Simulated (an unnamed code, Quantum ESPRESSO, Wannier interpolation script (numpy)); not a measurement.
# free-standing square Mo monolayer, spacing 2.603 A: intrinsic spin Hall effect, part 2 of 2

Aim: the intrinsic spin Hall conductivity of free-standing square Mo monolayer, spacing 2.603 A and its change with filling.

unnamed code; PBE, plane waves, spinors with spin–orbit coupling; Wannier interpolation.

So far. Step 2 (The state with spin–orbit coupling): The moments are lost.

## (4) Berry-phase sums

Level of this step: Wannier interpolation of PBE plane-wave DFT on spinors with spin-orbit coupling, norm-conserving fully relativistic potentials; rigid bands, intrinsic parts; majority spin along the axis (Wannier interpolation script (numpy)).

Now the model is summed over the zone. Several meshes show the convergence; the finer ones use the symmetry of the state to skip equivalent points.

A script picks the subspace from the projections, lowers the spread by a short descent, and takes spin and orbital operators from the orthonormalised projections. Pairs of states closer than 0.02 eV are damped in the spin and orbital sums (the key broadening serves the optics alone). Meshes are rounded to multiples of the Wannier mesh, and the results are averaged over the point group, which imposes its zeros and equalities. The tops of the windows are set anew from the energies on the Wannier mesh. The key l_leaves_out drops the listed p shells from the orbital operator. The cell holds 14.0 Å along the normal, vacuum included. Logs give S/cm of that cell; tables and results give the sheet's conductance, and components with a current or field along the normal have no meaning. The axis is that of the majority spin, which the programs print as a positive magnetization.

Input file berry.in:

```
seed = w
model = projections
fermi_energy = -0.50777
temperature = 100
threads = 2
electrons = 6
meshes = 65 65 1  135 135 1  200 200 1
reduce_mesh = true
outer_window = -5.16 37.44
frozen_window = -5.16 2.49
subspace_iterations = 15
spread_steps = 150
start = atomic
l_leaves_out = 2  # p shells of the metals
broadening = 0.1
bands_file = bands.tsv
path = 0 0 0  0 0.5 0  0.5 0.5 0  0 0 0
check_window = 1.5
```

Started as:

```bash
$ python berry.py berry.in
```

What it wrote:

```text
Wannier interpolation of Berry-phase quantities

 bands 122, functions 18, k-points 25 (5 5 1), neighbours 6
 states in the outer window: 104 to 110; frozen: 8 to 12
 subspace: Omega_I = 17.9467 A^2 after 15 iterations; least singular value of the projections 3.13e-02; spread descent 150 steps; share on the trial orbitals 0.9233
 total spread 24.5888 A^2
   n      centre (A)                     spread (A^2)
   1    0.0027    0.0177    8.1314     1.2694
   2   -0.0007   -0.0206    5.8687     1.2694
   3    0.0018    0.0115    5.8685     1.2682
   4   -0.0005   -0.0135    8.1315     1.2682
   5   -0.0067    0.0001    7.2445     2.2021
   6    0.0018   -0.0001    6.7590     2.2058
[...]
sums are averaged over 32 operations of the point group (16 with time reversal)
 Fermi level of the model for 6 electrons at 100 K: -0.6166 eV (-109 meV from the typed one)

 bands on the path within 1.5 eV of the Fermi level: miss against the run's own, r.m.s. 38.1 meV, largest 144 meV (442 levels)
 model ready after 3 s

 anomalous Hall conductivity at the Fermi level (S/cm)
   mesh            T = 0: yz          zx          xy    |  T: yz          zx          xy       seconds   points summed
   65   65    1          0.0         0.0         0.0  |         0.0         0.0         0.0       1.0      4225
  135  135    1          0.0         0.0         0.0  |         0.0         0.0         0.0       0.7      2625
  200  200    1          0.0         0.0         0.0  |         0.0         0.0         0.0       1.4      5775
 mesh 65 65 1: spin Hall z:xy x:yz y:zx     -20.6      -3.0      -6.9; orbital    1072.5    -326.1     408.8; Nernst   0.000   0.000   0.000
 mesh 135 135 1: spin Hall z:xy x:yz y:zx     -20.8      -3.2      -7.2; orbital    1079.0    -326.2     427.5; Nernst   0.000   0.000   0.000
 mesh 200 200 1: spin Hall z:xy x:yz y:zx     -20.7      -3.0      -7.0; orbital    1076.8    -326.0     419.0; Nernst   0.000   0.000   0.000
 largest part removed by the averaging on the shifted mesh 65 65 1 (noise of model and mesh): ahc 0, shc 0, ohc 37

 at the Fermi level, T = 100 K: states below 6.000, density of states 1.610 /eV a cell
[...]
plasma energies xx yy zz (eV):    5.207    5.207    0.000
[...]
spin Hall conductivity ((hbar/e) S/cm); rows current, columns field
   x         0.0        0.0        0.0
             0.0        0.0       -3.0
             0.0        7.0        0.0
   y         0.0        0.0        3.0
             0.0        0.0        0.0
            -7.0        0.0        0.0
   z         0.0      -20.7        0.0
            20.7        0.0        0.0
             0.0        0.0        0.0
 orbital (atom-centred) Hall conductivity ((hbar/e) S/cm); rows current, columns field
   x         0.0        0.0        0.0
             0.0        0.0     -326.0
             0.0     -419.0        0.0
   y         0.0        0.0      326.0
             0.0        0.0        0.0
           419.0        0.0        0.0
   z         0.0     1076.8        0.0
         -1076.8        0.0        0.0
             0.0        0.0        0.0
[...]
done after 6 s
```

Elapsed: 6.3 s, on 2 threads of Arm Neoverse V2, shared host; peak memory 0.22 GiB.

Counting electrons on the dense mesh moves the Fermi energy by -109 meV from the typed one; the mesh and smearing of the self-consistent run and the miss of the model all enter. All sums of the script use the moved value.

The model follows the run's bands within 1.5 eV of the Fermi energy to 38 meV r.m.s. and 144 meV at worst, inside the 50 and 400 meV that were set as limits.

Wannier model against the run's bands. Electronic bands along the path, in eV, zero at the Fermi level of the self-consistent run; # counts the bands kept:

```csv
point,#3,#4,#5,#6,#7,#8,#9,#10
Γ,-3.49,-3.49,-1.47,-1.47,0.78,0.78,2.27,2.27
0.47 of the way,-1.44,-1.44,-0.95,-0.95,-0.67,-0.67,2.50,2.50
X,-2.59,-2.59,0.58,0.58,1.15,1.15,2.35,2.35
0.53 of the way,-1.90,-1.90,0.14,0.14,0.69,0.69,1.63,1.63
M,-1.33,-1.33,-1.25,-1.25,1.68,1.68,6.30,6.30
0.53 of the way,-0.95,-0.95,-0.61,-0.61,-0.10,-0.10,0.48,0.48
Γ,-3.49,-3.49,-1.47,-1.47,0.78,0.78,2.27,2.27
```

The same for DFT:

```csv
point,#3,#4,#5,#6,#7,#8,#9,#10
Γ,-3.49,-3.49,-1.47,-1.47,0.78,0.78,2.27,2.27
X,-2.57,-2.57,0.61,0.61,1.16,1.16,2.40,2.40
M,-1.29,-1.29,-1.21,-1.21,1.69,1.69,6.27,6.27
Γ,-3.49,-3.49,-1.47,-1.47,0.78,0.78,2.27,2.27
```

On the meshes from coarse to fine the spin Hall component z:xy at 100 K reads -0.074, -0.075 and -0.075 (hbar/e) e²/h. The value is small.

T = 100 K, mesh [200, 200, 1]. Table of spin Hall conductivity, z:xy by shift of the Fermi energy, zero at the neutral filling:

```csv
shift of the Fermi energy (eV),"spin Hall conductivity, z:xy ((hbar/e) e²/h)"
-1.50,-0.163
-1.40,-0.224
-1.35,-0.273
-1.25,-0.505
-1.20,-1.17
-1.10,-2.39
-1.00,-1.31
-0.95,-0.927
-0.85,-0.598
-0.75,-0.452
-0.70,-0.164
-0.60,0.02
-0.55,0.101
-0.45,-0.025
-0.35,-0.103
-0.30,-0.102
-0.20,-0.096
-0.10,-0.09
-0.05,-0.084
0.00,-0.075
0.05,-0.055
0.10,-0.004
0.20,0.744
0.30,0.028
0.35,-0.366
0.45,-0.599
0.55,-0.399
0.60,-0.441
0.70,-1.13
0.75,-0.996
0.85,-0.123
0.95,-0.027
1.00,0.012
1.10,0.083
1.20,0.075
1.25,0.102
1.35,0.204
1.40,0.301
1.50,0.735
```

## (5) Outcome

| Item | Value |
| --- | --- |
| state | non-magnetic |
| spin Hall conductivity z:xy (spin:current,field) at 100 K | -0.075 (hbar/e) e²/h |
| Wannier functions | 18, miss along the path 38 meV r.m.s. near the Fermi energy |

In words: The spin Hall conductivity z:xy is -0.075 (hbar/e) e²/h. Only the intrinsic part is computed; wherever there are carriers, scattering adds side-jump and skew parts of either sign. The typed moments were lost or fell under 0.15 μB, so the values are those of a state taken as non-magnetic. The atoms were not relaxed.

[Logs and program files are shortened in this print: banners, set-up blocks, solver, clock and traceback lines can be left out without a mark of their own.]

[Logs are printed without paths, hosts, clocks, repeated set-up lines and the standing remarks that a program may print on its own settings, such as how far it seeks lower states.]

[Hosts, paths, dates, database ids (printed as entryN), source tags and the programs' standing remarks are cut or masked in the printed files.]

[Where a cell is said to come from a database of computed structures, the database is the Materials Project.]

[Lattice constants of own cells that a recipe calls measured were typed without a cited source.]

[This study's Quantum ESPRESSO runs used version 7.5.]
